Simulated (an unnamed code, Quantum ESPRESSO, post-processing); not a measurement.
```
Mg chain with one bond drawn out by 1.5 Å: ballistic transmission
1.0
     7.50000    0.00000    0.00000
     0.00000    7.50000    0.00000
     0.00000    0.00000   31.50000
Mg
10
Direct
  0.50000 0.50000 0.00000
  0.50000 0.50000 0.09524
  0.50000 0.50000 0.19048
  0.50000 0.50000 0.28571
  0.50000 0.50000 0.38095
  0.50000 0.50000 0.52381
  0.50000 0.50000 0.61905
  0.50000 0.50000 0.71429
  0.50000 0.50000 0.80952
  0.50000 0.50000 0.90476
# method: plane-wave DFT, PBE, GBRV ultrasoft pseudopotentials (and 3 further levels or steps)
# program: Quantum ESPRESSO 7.5, the unnamed code and post-processing
# settings of one run: cutoff 34 Ry, smearing, Marzari-Vanderbilt smearing, smearing width 0.01 Ry, SCF threshold 1.00e-7 Ry, gbrv-pbe-1.5 potentials, 1×1×3 k-mesh, mpi ranks 4, pools 1, omp threads 1
# notes: The geometry is as built, not relaxed, and the leads are short.
# conductance by pwcond, in doubt: 0 G₀
# conductance by the unnamed code: 0 G₀
```

Measured cost of this study's runs, whether or not they are used above (PBE, Mg, 10 atoms), on shared hosts:

| program | run | k-mesh | cutoff | hardware | wall time |
| --- | --- | --- | --- | --- | --- |
| unnamed code | SCF and transmission | 1×1×4 | 420 eV | 4 threads of Arm Neoverse V2 | 27 s |

Each time is that of one step. Some steps read the files of earlier runs, which need not all be listed here.

[Logs are printed without paths, hosts, clocks, repeated set-up lines and the standing remarks that a program may print on its own settings, such as how far it seeks lower states.]

[Hosts, paths, dates, database ids (printed as entryN), source tags and the programs' standing remarks are cut or masked in the printed files.]

[Maps of the electrostatic potential energy from the unnamed code leave out the sawtooth potential of an applied field or a dipole correction, so their vacuum need not be flat; planar profiles and work functions include it.]
